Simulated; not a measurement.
# Na3Sc (built on the sites of a database entry of LuTl3): phonon inputs changed, part 2 of 2

Which inputs matter for the phonons of Na3Sc (built on the sites of a database entry of LuTl3), and which break the run?

DFT PBEsol, scalar-relativistic, plane waves, PAW.

So far, highest frequency on the path or at a solved wavevector (cm⁻¹): step 3 (the dispersion) 176.

The structure was built from a prototype and need not be the compound's stable phase.

## (4) Test: Anderson mixing at beta 1.5

The change under test: Anderson mixing at beta 1.5. Strong mixing can keep the SCF from settling. Against the base run the input also has no q mesh and a cap on SCF iterations.

Input file input.yaml:

```yaml
crystal:
  lattice:
    - [4.9782181759, 0.0, 0.0]
    - [0.0, 4.9782181759, 0.0]
    - [0.0, 0.0, 4.9782181759]
  atoms:
    - { symbol: Sc, position: [0.0, 0.0, 0.0] }
    - { symbol: Na, position: [0.0, 0.5, 0.5] }
    - { symbol: Na, position: [0.5, 0.0, 0.5] }
    - { symbol: Na, position: [0.5, 0.5, 0.0] }
kpoints:
  mp_grid: { grid: [8, 8, 8] }
hamiltonian:
  xc: pbesol
scf:
  occupations: { method: methfessel_paxton, width: 0.15 }
  max_iter: 100
  mixing: { algorithm: anderson, beta: 1.5, ndim: 1, preconditioner: none }
output:
  eigenvalues: true
phonons:
  method: dfpt
```

Started as:

```
> dft run input.yaml --threads 8 --pin off --max-ram 14336MiB --backend cpu --events-out ev --progress --plain --runs-dir out
```

Numbers of over 12 decimals in the logs are rounded to 6 here.

What it wrote:

```text
Error: invalid value for `scf.mixing.beta`: must be finite and in (0, 1]; got 1.5
```

Run time: 0.58 s. Hardware: 8 threads of Arm Neoverse V1, shared host; peak memory 0.031 GiB.

The program refused the input before any cycle.

The program's message: “Error: invalid value for `scf.mixing.beta`: must be finite and in (0, 1]; got 1.5”

The fault put into the input: mixing far too strong.

## (5) Test: coarser exchange-correlation grid

The change under test: coarser exchange-correlation grid. A coarse grid for exchange and correlation breaks translation symmetry slightly, which shows in the acoustic modes.

input.yaml, the sections that differ from step 4:

```yaml
scf:
  occupations: { method: methfessel_paxton, width: 0.15 }
phonons:
  method: dfpt
  qmesh: [2, 2, 2]
  temperatures: { t_max: 1000, t_step: 50 }
  qpath:
    path:
      - [[0.0, 0.0, 0.0], [0.0, 0.5, 0.0], [0.5, 0.5, 0.0], [0.0, 0.0, 0.0], [0.5, 0.5, 0.5], [0.0, 0.5, 0.0]]
      - [[0.5, 0.5, 0.5], [0.5, 0.5, 0.0]]
    npoints: 10
basis:
  xc_grid: 1
# crystal, kpoints, hamiltonian, output: as in step 4
```

What it wrote:

```text
[...]
Crystal: 4 atoms, lattice volume = 123.373 Å³
Basis set: ecut = 420 eV, 2469 PW (Γ)
Bands: 23, of which v1, the nominal top of the filled ones, is band 19 counted from 1 (18 counted from 0)
Symmetry: 48 space group operations
k-points: 35 of 512
[...]
SCF iter   1: F=—  HF=-6537.189080 eV  |F-HF|=—  |Δ(HF+E_count)|=         —  Δρ=2.99e-3  dr2=7.64e-3  ethr=1.77e-3  ⟨swp⟩=4.8  Hψ=6486  notcnv=0
[...]
SCF iter  10: F=-6537.186940 eV  HF=-6537.186940 eV  |F-HF|=3.64e-12  |Δ(HF+E_count)|=  3.64e-12  S|Δr|=    0.00e0  Δρ=2.09e-8  dr2=5.85e-13  ethr=1.00e-12  ⟨swp⟩=7.9  Hψ=3715  notcnv=0
SCF 1 converged in 10 iterations: F = -6537.186940 eV  dr2 = 5.85e-13
[...]
SCF iter   5: F=-6537.186940 eV  HF=-6537.186940 eV  |F-HF|=1.82e-12  |Δ(HF+E_count)|=  4.55e-12  S|Δr|=    0.00e0  Δρ=3.44e-8  dr2=3.10e-12  ethr=1.00e-12  ⟨swp⟩=2.0  Hψ=1471  notcnv=0
SCF 2 converged in 5 iterations: F = -6537.186940 eV  dr2 = 3.10e-12
[...]
SCF converged after 10 iterations
[...]
Free energy (F): -6537.186940 eV
[...]
Internal energy: -6537.185462 eV  (E = F + TS)
E sigma→0 (E₀):  -6537.186571 eV
Entropy (-TS):   -0.001478 eV (-0.370 meV/atom)
Fermi energy:    3.493431 eV
[...]
--- Band table (eV; the first three rows and the last of 35) ---
  k-point 0: bands = [... 15 lower, -20.5674, -0.3860, 3.4093, 3.4093, 4.2723, 4.2723, 4.2723, 5.3937, ... 4 higher]
  k-point 1: bands = [... 15 lower, -20.5679, -0.2859, 3.3155, 3.4317, 4.2019, 4.2019, 4.2786, 4.7981, ... 4 higher]
  k-point 2: bands = [... 15 lower, -20.5691, 0.0095, 2.8270, 3.4871, 4.0695, 4.0695, 4.2940, 4.4071, ... 4 higher]
  k-point 34: bands = [... 15 lower, -20.5588, 3.2139, 3.2139, 3.2139, 3.8360, 3.8697, 3.8697, 3.8697, ... 4 higher]
[...]
ASR residual: 2.120e-3 → 0.000e0 eV/Å²; symmetrization residual: 7.737e-6 eV/Å²
  ASR residual per site (eV/Å²): 1.50e-4 2.12e-3 2.12e-3 2.12e-3
[...]
--- Phonons (arbitrary-q DFPT): 4 irreducible q on the 2×2×2 mesh ---
[...]
interpolated dispersion: 62 rows × 12 modes
[...]
```

Wall time 1.9 min (8 threads); peak memory 1.5 GiB; 13 min of CPU time.

Numbers from this step:

```yaml
sum_rule_residual_before_enforcement: 0.002120 eV/Å²
lowest_mode_on_the_q_mesh_acoustic_modes_at_gamma_apart: 7.06 cm⁻¹
```

Frequencies (cm⁻¹) solved at each irreducible wavevector; negative means imaginary. Frequencies by wavevector, by row:

```
q in reciprocal lattice units  star  mode 1  mode 2  mode 3  mode 4  mode 10  mode 11  mode 12
                        0 0 0     1       0       0       0   111.7    175.5    175.5    175.5
                     0 0 -0.5     3    71.4    82.1    82.1    92.8    150.2    158.8    158.8
                  0 -0.5 -0.5     3    36.2    36.2    61.4   100.6    144.8    144.8    152.8
               -0.5 -0.5 -0.5     1     7.1     7.1     7.1    61.6      167      167    170.4
```

Patterns of degenerate modes are one choice out of their space. The modes at Γ (shares of kinetic energy by element, %):

```
mode  frequency (cm⁻¹)  symmetry  Sc %  Na %
   1               0.0  acoustic    39    61
   2               0.0  acoustic    39    61
   3               0.0  acoustic    39    61
   4             111.7       T1u    35    65
   5             111.7       T1u    35    65
   6             111.7       T1u    35    65
   7             134.6       T2u     0   100
   8             134.6       T2u     0   100
   9             134.6       T2u     0   100
  10             175.5       T1u    26    74
  11             175.5       T1u    26    74
  12             175.5       T1u    26    74
```

With coarser exchange-correlation grid the modes on the same q mesh, paired by rank, move by up to 0.1 cm⁻¹.

## (6) What came out

```yaml
highest_optical_mode_at_the_zone_centre_no_lo_to_term_base: 176 cm⁻¹
lowest_optical_zone_centre_mode_base: 112 cm⁻¹
highest_optical_mode_at_the_zone_centre_no_lo_to_term_coarser_exchange_correlation_grid: 176 cm⁻¹
lowest_optical_zone_centre_mode_coarser_exchange_correlation_grid: 112 cm⁻¹
```

In words: With Anderson mixing at beta 1.5 the run was refused at the start: mixing far too strong. With coarser exchange-correlation grid the modes on the same q mesh, paired by rank, move by up to 0.1 cm⁻¹. With no gap, or one that is small against the smearing, the frequencies hang on the k mesh and the smearing, most of all near Kohn anomalies. A phonon run warned that its eigensolver left some bands unconverged in a pass. The starting cell was built on a prototype and not taken from a measurement, so the phase need not exist. These are harmonic frequencies at zero temperature: anharmonic shifts, linewidths and thermal expansion are left out.

[Logs are printed without paths, hosts, clocks, repeated set-up lines and the standing remarks that a program may print on its own settings, such as how far it seeks lower states.]

[Hosts, paths, dates, database ids (printed as entryN), source tags and the programs' standing remarks are cut or masked in the printed files.]
